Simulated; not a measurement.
**Quasiparticle gap of Ti2CO2/Ti2CO2 (MXene bilayer)**

Wanted: the gap of Ti2CO2/Ti2CO2 (MXene bilayer) with a many-body correction, and the time that it takes.

Main program and level: unnamed code; PBEsol, then G0W0 on it, plane waves, PAW.

## Step 1: The structure

The cell holds 10 atoms: 2 C, 4 Ti and 4 O. Its edges and angles: a = 3.030 Å, b = 3.030 Å, c = 50.600 Å, α = 90.0°, β = 90.0°, γ = 120.0°. Regions: layer 1 (Ti2CO2), 5 atoms (1 C, 2 Ti and 2 O); layer 2 (Ti2CO2), 5 atoms (1 C, 2 Ti and 2 O). Vacuum lies along c.

The start is a generated structure, not a measured one. At the settings of the band run the largest force is still 0.10 eV/Å. The Coulomb interaction is cut off across the vacuum.

The logs state that the PAW files were generated under PBE.

## Step 2: Relaxing the structure

The structure is relaxed first.

This step: DFT, PBEsol-D3(BJ), plane waves, PAW; PAW set soft_1.

input.yaml

```yaml
crystal:
  lattice:
    - [3.03, 0.0, 0.0]
    - [-1.515, 2.6240569735, 0.0]
    - [0.0, 0.0, 50.6]
  atoms:
    - { symbol: C, position: [0.0, 0.0, 0.4288537549] }
    - { symbol: Ti, position: [0.3333333333, 0.6666666667, 0.4545454545] }
    - { symbol: Ti, position: [0.6666666667, 0.3333333333, 0.4031620553] }
    - { symbol: O, position: [0.6666666667, 0.3333333333, 0.4733201581] }
    - { symbol: O, position: [0.3333333333, 0.6666666667, 0.3843873518] }
    - { symbol: C, position: [0.6666666667, 0.3333333333, 0.5711462451] }
    - { symbol: Ti, position: [0.3333333333, 0.6666666667, 0.5968379447] }
    - { symbol: Ti, position: [0.0, 0.0, 0.5454545455] }
    - { symbol: O, position: [0.0, 0.0, 0.6156126482] }
    - { symbol: O, position: [0.3333333333, 0.6666666667, 0.5266798419] }
  periodic: [true, true, false]
kpoints:
  mp_grid: { grid: [9, 9, 1] }
hamiltonian:
  xc: pbesol
  dispersion: d3bj
  pseudopotentials: { kind: paw, paw: { folder: soft_1 }, xc_functional: pbe }
scf:
  occupations: { method: fermi_dirac, width: 0.02 }
relax:
  f_tol: 0.01
  max_steps: 100
  cell: {}
```

Started as:

```console
dft run input.yaml --threads 4 --pin off --max-ram 17510MiB --backend cpu --events-out ev --progress --plain --runs-dir out
```

Numbers of over 12 decimals in the logs are rounded to 6 here.

Output:

```text
Engine: dft, aarch64-unknown-linux-gnu
Pseudopotentials: kind: paw
Pseudopotential: C, paw, valence charge 4, recommended cutoff 420 eV (normal), soft_1/C.paw
Pseudopotential: Ti, paw, valence charge 12, recommended cutoff 420 eV (normal), soft_1/Ti.paw
Pseudopotential: O, paw, valence charge 6, recommended cutoff 420 eV (normal), soft_1/O.paw
Functional definition: PBEsol
  exchange = pbesol_x
  correlation = pbesol_c
Crystal: 10 atoms, lattice volume = 402.315 Å³
Basis set: ecut = 420 eV, 7777 PW (Γ), exchange–correlation on 48×48×720 points (8 copies of the dense FFT grid, shifted against one another)
Bands: 50, of which v1, the nominal top of the filled ones, is band 40 counted from 1 (39 counted from 0)
Symmetry: 6 space group operations
Space group: P3m1 (ITA 156), of the structure as read, at distance tolerance 7.4e-5 Å
k-points: 12 of 81 (time reversal used)
Non-local potential: C, projectors of the file, l = 0: 2, l = 1: 2, l = 2: 1
Non-local potential: Ti, projectors of the file, l = 0: 3, l = 1: 2, l = 2: 3, l = 3: 1
Non-local potential: O, projectors of the file, l = 0: 2, l = 1: 2, l = 2: 1
PAW form: soft (Blöchl's): semilocal exchange-correlation on the pseudo side does not see the compensation charge
PAW frozen core: C, regenerated for the run's functional, and the local potential with it (the file was generated under x = pbe(κ = 0.804, μ = 0.219515), c = pbe(β = 0.066725))
PAW frozen core: Ti, regenerated for the run's functional, and the local potential with it (the file was generated under x = pbe(κ = 0.804, μ = 0.219515), c = pbe(β = 0.066725))
PAW frozen core: O, regenerated for the run's functional, and the local potential with it (the file was generated under x = pbe(κ = 0.804, μ = 0.219515), c = pbe(β = 0.066725))
PAW one-centre angular grid: C, 110 points (default); XC on 64 Gauss nodes
PAW one-centre angular grid: Ti, 590 points (default); XC on 64 Gauss nodes
PAW one-centre angular grid: O, 110 points (default); XC on 64 Gauss nodes
Initial density: superposition of atomic densities (neutral atoms: chi_scale 0, normalization atom)
Initial wavefunctions: pseudopotential atomic-orbital guess
Functional: x = pbesol(κ = 0.804, μ = 0.123457), c = pbesol(β = 0.046)
SCF iter   1: F=—  HF=-12658.519060 eV  |F-HF|=—  |Δ(HF+E_count)|=         —  Δρ=1.08e-1  dr2=5.71e1  ethr=3.10e-3  ⟨swp⟩=9.3  Hψ=3456  notcnv=0
preconditioner: auto → Resta (q_TF=auto, 2.084 Å⁻¹)  ε∞=2.4  [insulator: Δε(μ)=2.666 eV  Ē_g=10.956 eV  σ=0.020 eV  W_gap=1.00  n_scr=32 (ndim 8)  ℏωp=12.8 eV  f_vac=0.704  D(μ)=0.00/eV (n_scr^D=0)  ε∞_Penn≈2.4  vacuum switching on, ρ_ref=8.7e-3 e/Å³]
SCF iter   2: F=—  HF=-12652.308033 eV  |F-HF|=—  |Δ(HF+E_count)|=    6.21e0  Δρ=1.15e-1  dr2=5.94e1  ethr=3.10e-3  ⟨swp⟩=6.0  Hψ=2058  notcnv=0  defer=44
preconditioner: auto → LDOS  [metal: Δε(μ)=0.024 eV  Ē_g=7.257 eV  σ=0.020 eV  W_gap=0.29  n_scr=32 (ndim 8)  ℏωp=12.8 eV  f_vac=0.707  D(μ)=4.86/eV (n_scr^D=22)  β→1.0]
SCF iter   3: F=—  HF=-12645.844671 eV  |F-HF|=—  |Δ(HF+E_count)|=    6.46e0  Δρ=2.33e-2  dr2=2.72e0  ethr=3.10e-3  ⟨swp⟩=5.0  Hψ=1844  notcnv=0  defer=37
SCF iter   4: F=—  HF=-12645.338695 eV  |F-HF|=—  |Δ(HF+E_count)|=   5.06e-1  Δρ=6.59e-3  dr2=2.52e-1  ethr=3.10e-3  ⟨swp⟩=3.2  Hψ=1154  notcnv=0  defer=46
SCF iter   5: F=—  HF=-12645.352019 eV  |F-HF|=—  |Δ(HF+E_count)|=   1.33e-2  Δρ=6.17e-3  dr2=2.32e-1  ethr=3.15e-4  ⟨swp⟩=4.2  Hψ=1504  notcnv=0  defer=46
SCF iter   6: F=—  HF=-12645.320422 eV  |F-HF|=—  |Δ(HF+E_count)|=   3.16e-2  Δρ=3.37e-3  dr2=5.51e-2  ethr=2.90e-4  ⟨swp⟩=3.2  Hψ=968  notcnv=0  defer=40
SCF iter   7: F=—  HF=-12645.311767 eV  |F-HF|=—  |Δ(HF+E_count)|=   8.66e-3  Δρ=1.19e-3  dr2=9.57e-3  ethr=6.89e-5  ⟨swp⟩=3.8  Hψ=1400  notcnv=0  defer=40
SCF iter   8: F=—  HF=-12645.310439 eV  |F-HF|=—  |Δ(HF+E_count)|=   1.33e-3  Δρ=1.92e-4  dr2=2.19e-4  ethr=1.20e-5  ⟨swp⟩=3.1  Hψ=1036  notcnv=0  defer=40
SCF iter   9: F=—  HF=-12645.310393 eV  |F-HF|=—  |Δ(HF+E_count)|=   4.52e-5  Δρ=1.15e-4  dr2=1.55e-4  ethr=2.74e-7  ⟨swp⟩=3.9  Hψ=1371  notcnv=0  defer=40
SCF iter  10: F=—  HF=-12645.310388 eV  |F-HF|=—  |Δ(HF+E_count)|=   5.16e-6  Δρ=1.04e-4  dr2=1.23e-4  ethr=1.94e-7  ⟨swp⟩=2.8  Hψ=994  notcnv=0  defer=40
SCF iter  11: F=—  HF=-12645.310376 eV  |F-HF|=—  |Δ(HF+E_count)|=   1.23e-5  Δρ=3.82e-5  dr2=7.08e-5  ethr=1.54e-7  ⟨swp⟩=2.8  Hψ=882  notcnv=0  defer=40
SCF iter  12: F=—  HF=-12645.310452 eV  |F-HF|=—  |Δ(HF+E_count)|=   7.64e-5  Δρ=2.97e-5  dr2=5.10e-5  ethr=8.85e-8  ⟨swp⟩=2.2  Hψ=754  notcnv=0  defer=40
SCF iter  13: F=—  HF=-12645.310444 eV  |F-HF|=—  |Δ(HF+E_count)|=   8.11e-6  Δρ=3.45e-5  dr2=1.17e-5  ethr=6.38e-8  ⟨swp⟩=2.7  Hψ=857  notcnv=0  defer=40
SCF iter  14: F=—  HF=-12645.310442 eV  |F-HF|=—  |Δ(HF+E_count)|=   1.86e-6  Δρ=1.91e-5  dr2=2.35e-6  ethr=1.47e-8  ⟨swp⟩=2.8  Hψ=900  notcnv=0  defer=40
SCF iter  15: F=—  HF=-12645.310443 eV  |F-HF|=—  |Δ(HF+E_count)|=   1.65e-7  Δρ=1.04e-5  dr2=7.32e-7  ethr=2.94e-9  ⟨swp⟩=3.2  Hψ=1073  notcnv=0  defer=40
SCF iter  16: F=-12645.310443 eV  HF=-12645.310443 eV  |F-HF|=1.11e-7  |Δ(HF+E_count)|=   2.96e-7  Δρ=4.66e-6  dr2=6.03e-8  ethr=1.25e-10  ⟨swp⟩=4.8  Hψ=3026  notcnv=0
SCF 1 converged in 16 iterations: F = -12645.310443 eV  dr2 = 6.03e-8
[...]
relax step   3: F+E_penalty+E_count = -12645.58517828 eV  Δ(F+E_penalty+E_count) = -2.506e-2 eV  max|allowed force component| = 5.713e-2 eV/Å  Δτ_max = 0.1425 Å  P = +0.489 N/m  Ω = 390.806 Å³  energy of the carried Pulay correction = +6.994e-3 eV  fix = [c, alpha, beta]  reactions: c +0.000 N/m  (11 SCF iters, dr2 threshold 1.00e-6 eV, accepted)
relax step   4: F+E_penalty+E_count = -12645.58829376 eV  Δ(F+E_penalty+E_count) = -3.115e-3 eV  max|allowed force component| = 5.975e-2 eV/Å  Δτ_max = 0.0672 Å  P = +0.086 N/m  Ω = 390.700 Å³  energy of the carried Pulay correction = +7.060e-3 eV  fix = [c, alpha, beta]  reactions: c +0.000 N/m  (10 SCF iters, dr2 threshold 2.04e-7 eV, accepted)
relax step   5: F+E_penalty+E_count = -12645.58879057 eV  Δ(F+E_penalty+E_count) = -4.968e-4 eV  max|allowed force component| = 9.314e-3 eV/Å  Δτ_max = 0.0156 Å  P = +0.053 N/m  Ω = 390.582 Å³  energy of the carried Pulay correction = +7.133e-3 eV  fix = [c, alpha, beta]  reactions: c +0.000 N/m  (6 SCF iters, dr2 threshold 2.23e-7 eV, accepted)
relax step   6: F+E_penalty+E_count = -12645.58870878 eV  Δ(F+E_penalty+E_count) = +8.180e-5 eV  max|allowed force component| = 3.093e-2 eV/Å  Δτ_max = 0.0038 Å  P = +0.026 N/m  Ω = 390.667 Å³  energy of the carried Pulay correction = +7.080e-3 eV  fix = [c, alpha, beta]  (10 SCF iters, dr2 threshold 1.50e-9 eV, rejected (line search))
relax step   7: F+E_penalty+E_count = -12645.58876019 eV  Δ(F+E_penalty+E_count) = +3.039e-5 eV  max|allowed force component| = 7.606e-4 eV/Å  Δτ_max = 0.0019 Å  P = +0.009 N/m  Ω = 390.672 Å³  energy of the carried Pulay correction = +7.077e-3 eV  fix = [c, alpha, beta]  reactions: c +0.000 N/m  (12 SCF iters, accepted)
relax step   8: F+E_penalty+E_count = -12645.58290621 eV  Δ(F+E_penalty+E_count) = +5.854e-3 eV  max|allowed force component| = 1.441e-3 eV/Å  Δτ_max = 0.0000 Å  P = -0.161 N/m  Ω = 390.672 Å³  fix = [c, alpha, beta]  reactions: c -0.000 N/m  stress off target by 1.61e-1 N/m on what of the cell is left free  SCF on the basis re-selected at this cell (its energy is not comparable with the rows above)  (9 SCF iters)
relax step   9: F+E_penalty+E_count = -12645.58300292 eV  Δ(F+E_penalty+E_count) = -9.671e-5 eV  max|allowed force component| = 1.401e-3 eV/Å  Δτ_max = 0.0011 Å  P = -0.013 N/m  Ω = 390.535 Å³  energy of the carried Pulay correction = +8.105e-5 eV  fix = [c, alpha, beta]  reactions: c -0.000 N/m  (6 SCF iters, dr2 threshold 1.37e-8 eV, accepted)
relax step  10: F+E_penalty+E_count = -12645.58298800 eV  Δ(F+E_penalty+E_count) = +1.491e-5 eV  max|allowed force component| = 1.406e-3 eV/Å  Δτ_max = 0.0000 Å  P = -0.014 N/m  Ω = 390.535 Å³  fix = [c, alpha, beta]  reactions: c -0.000 N/m  stress off target by 1.36e-2 N/m on what of the cell is left free  SCF on the basis re-selected at this cell (its energy is not comparable with the rows above)  (8 SCF iters)
basis re-selected at this cell: Δ(F+E_penalty+E_count) = +1.491e-5 eV, ΔP = -0.001 N/m vs the last step (what re-selecting the basis moved, of the pressure what is left beyond the Pulay correction that the steps carried, after the strain that the cell walked since its last selection, with what the two solves' SCF thresholds leave and, on support functions, any second-order correction that the steps lacked; it is no m [...]
SCF converged after 8 iterations
Free energy (F): -12645.582988 eV
Harris-Foulkes:  -12645.582988 eV  (|F-HF|=2.35e-10)
Internal energy: -12645.582561 eV  (E = F + TS)
E sigma→0 (E₀):  -12645.582775 eV
Entropy (-TS):   -0.000427 eV (-0.043 meV/atom)
Fermi energy:    -5.702342 eV
--- Per-component energies (eV) ---
  E_band       = -2071.700514
  E_kinetic    = 1968.107834
  E_local      = -630883.082254  (includes V_loc(G=0)·N_el)
  E_nonlocal   = 496.963225
  E_hartree    = 314141.864743
  E_xc         = -842.948446
  E_vxc        = -1066.076933  (∫ρ·V_xc dr)
  E_paw        = -4881.673141  (= ΣΔE_a)
  E_vpaw       = -871.345168  (= ΣTr[D̂ρ^β])
  E_aug_tail   = 0.002870  (compensation charges beyond the density's cutoff)
  E_ewald      = 307356.767847
  E_disp       = -2.326130  (pairwise vdW)
  E_core_change = 0.740891  (= ΣΔE_core)
  E_smearing   = -0.000427  (= −TS)
  E_closure    = -0.000000  (closes the sum)
  Σ components = -12645.582988   (vs F -12645.582988, Δ=0.00e0)
--- Forces (eV/Å), atoms counted from 1 ---
  atom   1  C     -0.00000000     0.00000000     0.00004141
  atom   2  Ti    -0.00000000    -0.00000000    -0.00090875
  atom   3  Ti     0.00000000     0.00000000     0.00085142
  atom   4  O      0.00000000    -0.00000000    -0.00001683
  atom   5  O      0.00000000     0.00000000    -0.00017588
  atom   6  C      0.00000000     0.00000000    -0.00020761
  atom   7  Ti     0.00000000     0.00000000    -0.00092897
  atom   8  Ti    -0.00000000    -0.00000000     0.00140598
  atom   9  O      0.00000000     0.00000000     0.00023632
  atom  10  O      0.00000000    -0.00000000    -0.00029668
  max |Σ_I F_I| component: 4.14e-7 eV/Å
--- 2D stress c σ (N/m, compression-positive) ---
       -0.013609      -0.000000      -0.000000
       -0.000000      -0.013609      -0.000000
       -0.000000      -0.000000      -0.000000
  P = ½ c Tr σ = -0.0136 N/m
--- Relaxed structure (8 steps of the walk, 7 accepted, 2 SCFs on fresh bases) ---
  F+E_penalty+E_count = -12645.58298800 eV   max|allowed force component| = 1.406e-3 eV/Å   (the final SCF, on the basis selected at the relaxed cell)
  cell:  # Å, volume = 390.5351 Å³
    - [2.985310, 0, 0]
    - [-1.492655, 2.585355, 0]
    - [0, 0, 50.6]
  atoms:
    - { symbol: C, position: [-2.2204460492583904e-17, -1.776356839519804e-17, 0.433440] }
    - { symbol: Ti, position: [0.333333, 0.666667, 0.458985] }
    - { symbol: Ti, position: [0.666667, 0.333333, 0.407921] }
    - { symbol: O, position: [0.666667, 0.333333, 0.476689] }
    - { symbol: O, position: [0.333333, 0.666667, 0.389968] }
    - { symbol: C, position: [0.666667, 0.333333, 0.566567] }
    - { symbol: Ti, position: [0.333333, 0.666667, 0.592087] }
    - { symbol: Ti, position: [-2.2204460492583907e-17, -1.7763568395198048e-17, 0.541062] }
    - { symbol: O, position: [-2.2204460492583904e-17, -1.776356839519804e-17, 0.610045] }
    - { symbol: O, position: [0.333333, 0.666667, 0.523236] }
```

Elapsed: 87 s, on 4 threads of Arm Neoverse V1, shared host; peak memory 0.89 GiB; 5.5 min of CPU time.

Relaxation path:

```csv
step,energy less that of the first step (eV),largest force component (eV/Å),volume (Å³)
1,0.0000,1.0116,402.32
2,-0.2497,0.4332,392.59
3,-0.2747,0.0571,390.81
4,-0.2779,0.0597,390.70
5,-0.2783,0.0093,390.58
6,-0.2783,0.0309,390.67
7,-0.2783,0.0008,390.67
8*,-0.2725,0.0014,390.67
9,-0.2726,0.0014,390.54
10*,-0.2725,0.0014,390.54
```

Relaxation steps marked * repeat the geometry before them on a plane-wave basis chosen anew for their cell, so energy and pressure can jump there. Relaxation step 6 was tried and not accepted.

The run keeps the 6 symmetry operations that it works with, so distortions that break them were not tested.

| cell as run | before | after | change |
| --- | --- | --- | --- |
| a (Å) | 3.030 | 2.985 | -1.5 % |
| b (Å) | 3.030 | 2.985 | -1.5 % |

The atoms that moved most (Å, along periodic axes as changes of fractional coordinates times the final cell, across vacuum about the mean position):

| atom | dx | dy | dz | length |
| --- | --- | --- | --- | --- |
| O5 | 0.000 | 0.000 | 0.282 | 0.282 |
| O9 | 0.000 | 0.000 | -0.282 | 0.282 |
| Ti3 | 0.000 | 0.000 | 0.241 | 0.241 |
| Ti7 | 0.000 | 0.000 | -0.240 | 0.240 |
| C1 | 0.000 | 0.000 | 0.232 | 0.232 |
| C6 | 0.000 | 0.000 | -0.232 | 0.232 |
| Ti2 | 0.000 | 0.000 | 0.225 | 0.225 |
| Ti8 | 0.000 | 0.000 | -0.222 | 0.222 |

[end of part 1 of 3]

[Paths, hosts, dates, memory and timing lines, banners, echoed tables and standing remarks are left out of the program output.]

[Logs are printed without paths, hosts, clocks, repeated set-up lines and the standing remarks that a program may print on its own settings, such as how far it seeks lower states.]

[Runs of the session that timed out or met a known fault of the program may be left out.]

[Cells called generated may have been cut or substituted from an entry of the Crystallography Open Database or the Materials Project.]

[Hosts, paths, dates, database ids (printed as entryN), source tags and the programs' standing remarks are cut or masked in the printed files.]
